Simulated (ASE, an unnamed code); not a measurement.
# Convergence of a linear-scaling basis for twisted 1T-MgBr2 bilayer, 21.79° (42 atoms)

Wanted: errors and times of a linear-scaling basis for twisted 1T-MgBr2 bilayer, 21.79° (42 atoms). A setting counts as converged where the r.m.s. difference of forces stays under 1 % of the r.m.s. force.

Method: Kohn-Sham DFT, PBE+D3(BJ), PAW (set soft_2), plane waves, in the unnamed code.

## 1. The structure

The cell holds 42 atoms: 14 Mg and 28 Br. Its edges and angles: a = 10.107 Å, b = 10.107 Å, c = 21.120 Å, α = 90.0°, β = 90.0°, γ = 120.0°. It derives from MgBr2 (1T-MgBr2). 1T-MgBr2 (a = 3.82 Å) under 1T-MgBr2 (a = 3.82 Å), bilayer, commensurate cell of 7 unit cells a layer, twist 21.79 deg; facing planes 3.12 Å apart; 12 Å of vacuum; layers as built, displaced by a Gaussian of 0.01 Å. Regions: layer 1, 21 atoms (7 Mg and 14 Br); layer 2, 21 atoms (7 Mg and 14 Br). Vacuum lies along c.

Limits known from the start: Beside vacuum, support functions can miss their usual error bounds without a warning. The Brillouin zone is sampled at Γ only, in a cell whose shortest periodic width is 9 Å.

## 2. Plane-wave single point

The first run fixes the reference, at a cutoff of 420 eV.

input.yaml

```yaml
crystal:
  lattice:
    - [10.1068, 0.0, 0.0]
    - [-5.0534, 8.75275, 0.0]
    - [0.0, 0.0, 21.12]
  atoms:
    - { symbol: Mg, position: [0.99863, 0.99832, 0.35479] }
    - { symbol: Br, position: [0.19041, 0.23941, 0.42566] }
    - { symbol: Br, position: [0.2402, 0.04899, 0.2841] }
    - { symbol: Mg, position: [0.14548, 0.43048, 0.35488] }
    - { symbol: Br, position: [0.33161, 0.66551, 0.42669] }
    - { symbol: Br, position: [0.38159, 0.47447, 0.28342] }
    - { symbol: Mg, position: [0.28395, 0.85701, 0.35441] }
    - { symbol: Br, position: [0.47694, 0.0958, 0.42649] }
    - { symbol: Br, position: [0.5239, 0.90445, 0.284] }
    - { symbol: Mg, position: [0.4293, 0.28535, 0.35587] }
    - { symbol: Br, position: [0.61893, 0.5223, 0.42661] }
    - { symbol: Br, position: [0.66493, 0.33068, 0.28403] }
    - { symbol: Mg, position: [0.57185, 0.71595, 0.35493] }
    - { symbol: Br, position: [0.76228, 0.95373, 0.42543] }
    - { symbol: Br, position: [0.80872, 0.76043, 0.28424] }
    - { symbol: Mg, position: [0.71403, 0.14188, 0.35593] }
    - { symbol: Br, position: [0.90458, 0.37967, 0.42627] }
    - { symbol: Br, position: [0.95287, 0.18959, 0.28491] }
    - { symbol: Mg, position: [0.85566, 0.57051, 0.35442] }
    - { symbol: Br, position: [0.05018, 0.81217, 0.42639] }
    - { symbol: Br, position: [0.09742, 0.62091, 0.28439] }
    - { symbol: Mg, position: [0.55992, 0.21272, 0.64452] }
    - { symbol: Br, position: [0.79644, 0.40296, 0.71571] }
    - { symbol: Br, position: [0.74879, 0.16369, 0.57409] }
    - { symbol: Mg, position: [0.4147, 0.49513, 0.64455] }
    - { symbol: Br, position: [0.65279, 0.68709, 0.71649] }
    - { symbol: Br, position: [0.60635, 0.44717, 0.5736] }
    - { symbol: Mg, position: [0.70117, 0.92554, 0.64481] }
    - { symbol: Br, position: [0.93815, 0.11602, 0.71582] }
    - { symbol: Br, position: [0.89057, 0.87764, 0.57526] }
    - { symbol: Mg, position: [0.98627, 0.35381, 0.6448] }
    - { symbol: Br, position: [0.2241, 0.54379, 0.71631] }
    - { symbol: Br, position: [0.17671, 0.30622, 0.57335] }
    - { symbol: Mg, position: [0.84231, 0.63862, 0.64448] }
    - { symbol: Br, position: [0.0816, 0.82945, 0.71545] }
    - { symbol: Br, position: [0.03355, 0.59054, 0.57443] }
    - { symbol: Mg, position: [0.12796, 0.06781, 0.64405] }
    - { symbol: Br, position: [0.36656, 0.25657, 0.7157] }
    - { symbol: Br, position: [0.31754, 0.01856, 0.57338] }
    - { symbol: Mg, position: [0.27304, 0.78182, 0.64469] }
    - { symbol: Br, position: [0.5108, 0.97337, 0.71638] }
    - { symbol: Br, position: [0.4623, 0.73428, 0.57377] }
kpoints:
  mp_grid: { grid: [1, 1, 1] }
hamiltonian:
  xc: pbe
  dispersion: d3bj
scf:
  occupations: { method: fixed }
output:
  forces: true
  populations: true
  dos:
    method: { smearing: { sigma: 0.08 } }
    de: 0.1
    projected:
      site_lists:
        Br: [Br]
        Mg: [Mg]
        layer_1: [0, 1, 2, 3, 4, 5, 6, 7, 8, 9, 10, 11, 12, 13, 14, 15, 16, 17, 18, 19, 20]
        layer_2: [21, 22, 23, 24, 25, 26, 27, 28, 29, 30, 31, 32, 33, 34, 35, 36, 37, 38, 39, 40, 41]
  eigenvalues: true
  write_density: true
  write_potential: true
  volumetric_format: npy
```

Launch:

```
dft run input.yaml --threads 8 --pin off --max-ram 15872MiB --backend cpu --events-out ev --progress --plain --runs-dir out
```

Numbers of over 12 decimals in the logs are rounded to 6 here.

Output:

```text
Engine: dft, aarch64-unknown-linux-gnu
Pseudopotentials: kind: paw
Pseudopotential: Mg, paw, valence charge 10, recommended cutoff 420 eV (normal), Mg.paw
Pseudopotential: Br, paw, valence charge 7, recommended cutoff 420 eV (normal), Br.paw
[... 5 lines on functional and potentials left out ...]
Crystal: 42 atoms, lattice volume = 1868.324 Å³
Basis set: ecut = 420 eV, 36491 PW (Γ), exchange–correlation on 144×144×288 points (8 copies of the dense FFT grid, shifted against one another)
Bands: 210, of which v1, the nominal top of the filled ones, is band 168 counted from 1 (167 counted from 0)
Symmetry: 1 space group operations
Space group: P1 (ITA 1), of the structure as read, at distance tolerance 1.2e-4 Å
k-points: 1
[... 5 lines on functional and potentials left out ...]
Initial density: superposition of atomic densities (neutral atoms: chi_scale 0, normalization atom), corrected by the library's trained network
Initial wavefunctions: pseudopotential atomic-orbital guess
Functional: x = pbe(κ = 0.804, μ = 0.219515), c = pbe(β = 0.066725)
SCF iter   1: F=—  HF=-104934.106125 eV  |F-HF|=—  |Δ(HF+E_count)|=         —  Δρ=5.61e-4  dr2=5.25e-3  ethr=1.77e-3  ⟨swp⟩=5.0  Hψ=835  notcnv=0  defer=38
preconditioner: auto → Resta (q_TF=auto, 2.050 Å⁻¹)  ε∞=2.2  [insulator: Δε(μ)=4.627 eV  Ē_g=11.630 eV  n_scr=270 (ndim 8)  ℏωp=12.9 eV  f_vac=0.418  ε∞_Penn≈2.2  vacuum switching on, ρ_ref=9.8e-3 e/Å³]
SCF iter   2: F=—  HF=-104934.104695 eV  |F-HF|=—  |Δ(HF+E_count)|=   1.43e-3  Δρ=2.71e-4  dr2=1.21e-3  ethr=1.56e-6  ⟨swp⟩=3.0  Hψ=498  notcnv=0  defer=40
SCF iter   3: F=—  HF=-104934.105669 eV  |F-HF|=—  |Δ(HF+E_count)|=   9.74e-4  Δρ=7.88e-5  dr2=2.04e-4  ethr=3.61e-7  ⟨swp⟩=2.0  Hψ=289  notcnv=0  defer=40
SCF iter   4: F=—  HF=-104934.105691 eV  |F-HF|=—  |Δ(HF+E_count)|=   2.18e-5  Δρ=2.51e-5  dr2=1.15e-5  ethr=6.06e-8  ⟨swp⟩=2.0  Hψ=261  notcnv=0  defer=40
SCF iter   5: F=—  HF=-104934.106098 eV  |F-HF|=—  |Δ(HF+E_count)|=   4.07e-4  Δρ=5.80e-6  dr2=1.64e-6  ethr=3.42e-9  ⟨swp⟩=2.0  Hψ=311  notcnv=0  defer=40
SCF iter   6: F=-104934.106098 eV  HF=-104934.106098 eV  |F-HF|=1.10e-7  |Δ(HF+E_count)|=   9.03e-8  Δρ=2.07e-6  dr2=9.94e-8  ethr=2.98e-11  ⟨swp⟩=30.0  Hψ=2628  notcnv=0
SCF 1 converged in 6 iterations: F = -104934.106098 eV  dr2 = 9.94e-8
  greatest PAW one-centre occupation: 1.000 electrons in one spin orbital (limit 2), on the Mg atom at site 15 (counted from 0), in its partial waves of l = 0
WARN: The output density's exchange-correlation potential varies sharply where the density is thin. Do not read a vacuum level from v_tot or v_xc, or from such a field of the output density. On a cell that repeats whose density bears no net charge and no dipole along the vacuum's axis use v_es (v_loc + v_h of the components); [...]
SCF converged after 6 iterations
Free energy (F): -104934.106098 eV
Harris-Foulkes:  -104934.106098 eV  (|F-HF|=1.10e-7)
Internal energy: -104934.106098 eV  (E = F + TS)
E sigma→0 (E₀):  -104934.106098 eV
Fermi energy:    -1.321574 eV
--- Per-component energies (eV) ---
  E_band       = -6967.175370
  E_kinetic    = 4826.617416
  E_local      = -117494.628969  (includes V_loc(G=0)·N_el)
  E_nonlocal   = 3306.912231
  E_hartree    = 53284.384027
  E_xc         = -7828.267948
  E_vxc        = -3444.890308  (∫ρ·V_xc dr)
  E_paw        = -67006.188569  (= ΣΔE_a)
  E_vpaw       = -729.977271  (= ΣTr[D̂ρ^β])
  E_aug_tail   = -0.000095  (compensation charges beyond the density's cutoff)
  E_ewald      = 25986.798451
  E_disp       = -9.732641  (pairwise vdW)
  E_smearing   = -0.000000  (= −TS)
  E_closure    = 0.000000  (closes the sum)
  Σ components = -104934.106098   (vs F -104934.106098, Δ=0.00e0)
--- Forces (eV/Å), atoms counted from 1 ---
  atom   1  Mg     0.09746871     0.09113886     0.01432900
  atom   2  Br     0.13220104    -0.17341979    -0.36698469
  atom   3  Br    -0.05282368    -0.04894286    -0.11699909
  atom   4  Mg    -0.03090803    -0.05607569     0.00220925
  atom   5  Br    -0.06105383    -0.00948791    -0.28432790
  atom   6  Br    -0.01254756     0.08005038    -0.03494284
  atom   7  Mg     0.09755931     0.05194098     0.08737852
  atom   8  Br     0.09873430    -0.00664328    -0.12412264
  atom   9  Br    -0.01182677    -0.00452553    -0.08374929
  atom  10  Mg    -0.04751317     0.00590600    -0.03195388
  atom  11  Br    -0.07871617     0.24860235    -0.48886468
  atom  12  Br     0.05535448     0.06583616    -0.09280359
  atom  13  Mg    -0.02878112    -0.14320789     0.02994259
  atom  14  Br    -0.00821229    -0.09658708     0.12295305
[...]
atom  41  Br    -0.01276929     0.00405900     0.00956460
  atom  42  Br     0.17147373     0.07512576     0.22448544
  max |Σ_I F_I| component: 4.14e-5 eV/Å
--- Band table (eV) ---
  k-point 0: bands = ["-75.6671", "-75.6539", "-75.6219", "-75.6157", [... 194 levels ...], "6.3946", "6.4168", "6.4373", "6.4831", "6.5253", "6.5689", "6.5729", "6.6232", "6.6577", "6.6586", "6.7483", "6.7774"]
--- Löwdin populations: 42 sites ---
  site symbol       q [e]
     0     Mg      8.5899
     1     Br      7.6103
     2     Br      7.6131
[...]
41     Br      7.6095
  spilling = 0.007782 (of n_electrons = 336.000000)
```

Run time: 6.5 s. Hardware: 8 threads of Arm Neoverse V2, shared host; peak memory 1.6 GiB.

The program notes that the exchange-correlation potential is rough where the density is thin.

The run gave:

```
free energy                                      : -104934.1061 eV
free energy per atom                             : -2498.4311 eV/atom
SCF cycles                                       : 6
r.m.s. force component                           : 0.1107 eV/Å
longest force                                    : 0.5541 eV/Å
Fermi energy                                     : -1.322 eV
gap (highest filled to lowest empty level) : 4.637 eV
potential in mid-vacuum, over the Fermi level    : 7.244 eV
potential 4.5 Å over the upper face              : 7.253 eV
potential 4.5 Å under the lower face             : 7.233 eV
spilling of the projection                       : 0.007782
```

Length of the force by element:

| element | coordination | atoms | mean length of the force (eV/Å) | spread | least | most |
| --- | --- | --- | --- | --- | --- | --- |
| Br | all | 28 | 0.177 | 0.131 | 0.0165 | 0.554 |
| Mg | all | 14 | 0.111 | 0.031 | 0.0576 | 0.152 |

Löwdin charges by element (they lack the spilled electrons, 0.062 e an atom on average):

```
element  coordination  atoms  mean charge (e)  spread   least    most
     Br           all     28           -0.611  0.0022  -0.615  -0.605
     Mg           all     14             1.41  5.0e-4    1.41    1.41
```

By region:

| region | atoms | mean length of the force (eV/Å) |
| --- | --- | --- |
| layer 1 | 21 | 0.168 |
| layer 2 | 21 | 0.142 |

Density of states as counts of states in windows of 1 eV (from the Fermi level), total and the larger projections:

```
from (eV)  to (eV)  total  Br p  layer 1  layer 2  Mg s  Br s
      -18      -14    0.0   0.0      0.0      0.0   0.0   0.0
      -14      -13   43.6   0.3     23.1     20.5   2.8  40.5
      -13      -12   12.4   0.0      4.9      7.5   0.1  12.2
      -12       -4    0.0   0.0      0.0      0.0   0.0   0.0
       -4       -3   24.0  18.6     12.1     11.7   4.3   0.9
       -3       -2   29.0  27.3     14.1     14.3   0.7   0.4
       -2       -1   48.7  47.3     24.2     23.4   0.3   0.1
       -1        0   64.4  63.6     31.4     32.3   0.1   0.1
        0        1    1.9   1.8      0.9      1.0   0.0   0.0
        1        4    0.0   0.0      0.0      0.0   0.0   0.0
        4        5    2.0   0.3      1.0      0.9   1.2   0.4
```

The curve was stored every 0.10 eV, coarse against its broadening of 0.08 eV, so these counts are rough.

With fixed occupations the program's Fermi level is the highest filled level; weight inside the gap is the broadening of levels at its edges.

The stored curve holds about 224 of the 336 electrons; the rest, give or take the few that broadening carries across the Fermi level, lie in deeper levels below its range.

The levels nearest the highest filled one (over half full), pooled over k-points and spins:

```
level less the highest filled one (eV)  occupation
                                -0.148           2
                                -0.115           2
                                -0.105           2
                               -0.0715           2
                               -0.0205           2
                                     0           2
                                  4.64           0
                                  5.23           0
                                  5.93           0
                                  5.99           0
                                  6.00           0
                                  6.01           0
```

Planar average of the electrostatic potential energy along the normal, with the Fermi level as zero, after a running mean with a triangular window 4 Å wide at its base:

```csv
height (Å),potential energy (eV)
0.0,7.24
0.6,7.24
1.2,7.23
1.8,7.23
2.3,7.22
2.9,7.18
3.7,6.80
4.3,5.51
4.8,3.21
5.4,0.37
6.0,-2.18
6.6,-3.30
7.2,-3.77
7.8,-3.79
8.4,-3.35
8.9,-2.36
9.5,-0.07
10.1,1.94
10.9,2.21
11.4,0.54
12.0,-1.92
12.6,-3.23
13.2,-3.70
13.8,-3.80
14.4,-3.35
15.0,-2.52
15.5,-0.28
16.1,2.59
16.7,5.06
17.3,6.63
18.0,7.20
18.6,7.25
19.2,7.25
19.8,7.25
20.4,7.25
21.0,7.24
```

Valence density in the ca plane at fractional y = 0.019, with atoms of Mg and Br within 0.2 Å of it. It is the smooth field of the valence electrons, not physical close to the nuclei.

Values in units of 1e0 e/Å³, 13 rows by 16 columns, each cell a mean:
```
0.0 0.0 0.0 0.0 0.0 0.0 0.1 2.6 0.3 0.1 0.0 0.1 0.2 0.1 0.3 0.4
0.0 0.0 0.0 0.0 0.0 0.1 0.1 0.1 0.4 0.5 0.1 0.1 0.1 0.1 0.4 0.7
0.0 0.0 0.0 0.0 0.0 0.0 0.1 0.1 0.8 1.0 0.1 0.0 0.1 0.1 0.2 0.3
0.0 0.0 0.0 0.0 0.0 0.0 0.1 0.1 0.5 0.5 0.1 0.1 0.2 0.2 0.1 0.1
0.0 0.0 0.0 0.0 0.0 0.2 0.3 0.1 0.1 0.1 0.0 0.1 0.2 0.1 0.2 0.3
0.0 0.0 0.0 0.0 0.0 0.3 0.4 0.1 0.1 0.1 0.0 0.0 0.1 0.1 0.7 1.0
0.0 0.0 0.0 0.0 0.0 0.1 0.2 0.1 0.5 0.6 0.1 0.0 0.1 0.1 0.6 1.0
0.0 0.0 0.0 0.0 0.0 0.0 0.1 0.1 0.7 0.8 0.1 0.3 0.6 0.2 0.2 0.2
0.0 0.0 0.0 0.0 0.0 0.2 0.4 0.1 0.2 0.2 0.1 0.8 0.8 0.4 0.0 0.0
0.0 0.0 0.0 0.0 0.1 0.8 0.9 0.2 0.0 0.0 0.0 0.6 0.9 0.3 0.0 0.0
0.0 0.0 0.0 0.0 0.1 0.8 0.9 0.2 0.0 0.0 0.0 0.1 0.2 0.3 0.1 0.1
0.0 0.0 0.0 0.0 0.0 0.2 0.3 0.2 0.1 0.0 0.0 0.0 0.1 2.9 0.6 0.1
0.0 0.0 0.0 0.0 0.0 0.0 0.1 9.2 0.6 0.0 0.0 0.1 0.2 0.3 0.1 0.1
```
Columns run along c (16.0 Å, from fractional 0.00 to 0.76 of the cell), rows up along a (10.1 Å). Atoms in or near the plane, at fractional coordinates: Mg at (0.35, 0.00), Br at (0.57, 0.32).

Electrostatic potential energy in the ca plane at fractional y = 0.019, with atoms of Mg and Br within 0.2 Å of it. With pseudopotentials it is smooth inside the atoms' cores, unlike the true potential.

Ten even steps from '0' (-46 eV) to '9' (6 eV), each cell a mean:
```
99998510478999999999999999888999999999999999
99998766789999999999999999877899999999999999
99999988888889999999999998756899999999999999
99999999873368999999998888877899999999999999
99999999850028999999988778889999999999999999
99999999861148999999987678899999999999999999
99999988887689999999887778899999999999999999
99999888889999999999888888999999999999999999
99888888899999999999999999888999999999999999
98888888899999999999999998523689999999999999
98888999999999999999999997100289999999999999
99999999987789999999999997100289999999999999
99999999873258999999999998633699999999999999
99999999862048999988899999888999999999999999
99999999886578999842268999999999999999999999
99999999998899998500027999999999999999999999
97447899999999998400017999999999999999999999
72001799999999999720158999999999999999999999
70000699999999999987788889999999999999999999
83003799999999999999887678899999999999999999
98667888999999999999875126899999999999999999
99998877789999999999873016899999999999999999
99998511478999999999886457899999999999999999
99987300168999999999988788999999999999999999
```
Columns run along c (16.0 Å, from fractional 0.24 to 1.00 of the cell; values clipped at the 3rd and 97th percentile), rows up along a (10.1 Å). Atoms in or near the plane, at fractional coordinates: Mg at (0.35, 0.00), Br at (0.57, 0.32).

Mean Löwdin charges: Br -0.61, Mg +1.41 e (they miss 0.78 % of the electrons, so they add up to more than the cell's charge). The largest share in the top eV of filled states is Br p (100 % of the projected weight), and in the lowest eV of empty states Mg s (62 % of the projected weight). The potential stands 7.25 eV above the highest filled level over the upper face and 7.23 eV under the lower one, a reading of the ionisation potential at this level on the run's k-points, but a rough one: there is no dipole correction, and the values are taken inside the vacuum, not at the faces.

## 3. Local order

These statistics describe the geometry on which the runs were made.

Normalised to the volume that the atoms fill. g(r), total and by pair (bins of 0.2 Å):

| r (Å) | total | Br-Br | Br-Mg | Mg-Mg |
| --- | --- | --- | --- | --- |
| 2.60 | 5.10 | 0.00 | 11.50 | 0.00 |
| 2.80 | 0.12 | 0.00 | 0.27 | 0.00 |
| 3.00 | 0.00 | 0.00 | 0.00 | 0.00 |
| 3.20 | 0.09 | 0.20 | 0.00 | 0.00 |
| 3.40 | 0.08 | 0.18 | 0.00 | 0.00 |
| 3.60 | 0.23 | 0.53 | 0.00 | 0.00 |
| 3.80 | 5.15 | 8.68 | 0.00 | 11.50 |
| 4.00 | 0.06 | 0.13 | 0.00 | 0.00 |
| 4.20 | 0.05 | 0.12 | 0.00 | 0.00 |
| 4.40 | 0.11 | 0.26 | 0.00 | 0.00 |
| 4.60 | 1.82 | 0.14 | 3.96 | 0.00 |
| 4.80 | 0.21 | 0.13 | 0.35 | 0.00 |
| 5.00 | 0.14 | 0.12 | 0.20 | 0.00 |
| 5.20 | 0.15 | 0.07 | 0.26 | 0.00 |
| 5.40 | 0.90 | 1.69 | 0.34 | 0.00 |
| 5.60 | 0.16 | 0.13 | 0.22 | 0.00 |
| 5.80 | 0.15 | 0.12 | 0.21 | 0.00 |
| 6.00 | 2.23 | 0.11 | 4.91 | 0.00 |
| 6.20 | 0.24 | 0.23 | 0.21 | 0.41 |
| 6.40 | 0.31 | 0.37 | 0.17 | 0.58 |
| 6.60 | 2.45 | 4.21 | 0.25 | 4.21 |
| 6.80 | 0.27 | 0.35 | 0.19 | 0.25 |
| 7.00 | 0.27 | 0.24 | 0.24 | 0.49 |
| 7.20 | 0.25 | 0.29 | 0.17 | 0.39 |
| 7.40 | 0.21 | 0.27 | 0.15 | 0.22 |
| 7.60 | 1.28 | 1.74 | 0.26 | 3.50 |
| 7.80 | 0.32 | 0.28 | 0.36 | 0.26 |

Bonds by pair of elements; cutoffs follow the first minimum of g(r), held within bounds set by covalent radii, and pairs that aren't listed don't count as bonded:

| pair A-B | cutoff (Å) | bonds | mean length (Å) | spread (Å) | shortest (Å) | B about A | A about B |
| --- | --- | --- | --- | --- | --- | --- | --- |
| Br-Mg | 3.08 | 84 | 2.67 | 0.015 | 2.63 | 3 | 6 |

How many atoms have how many bonded neighbours:

```csv
element,mean,3,6
Br,3,28,0
Mg,6,0,14
```

Bond angles (no mean is given where the spread exceeds 20°):

```csv
angle,count,mean (°),spread (°)
Br-Mg-Br,210,-,-
Mg-Br-Mg,84,91.5,0.5
```

With the cutoffs above, all Br atoms have 3 and all Mg atoms have 6 bonded neighbours.

(Continued in part 2 of 2.)

[Logs are printed without paths, hosts, clocks, repeated set-up lines and the standing remarks that a program may print on its own settings, such as how far it seeks lower states.]

[Hosts, paths, dates, database ids (printed as entryN), source tags and the programs' standing remarks are cut or masked in the printed files.]
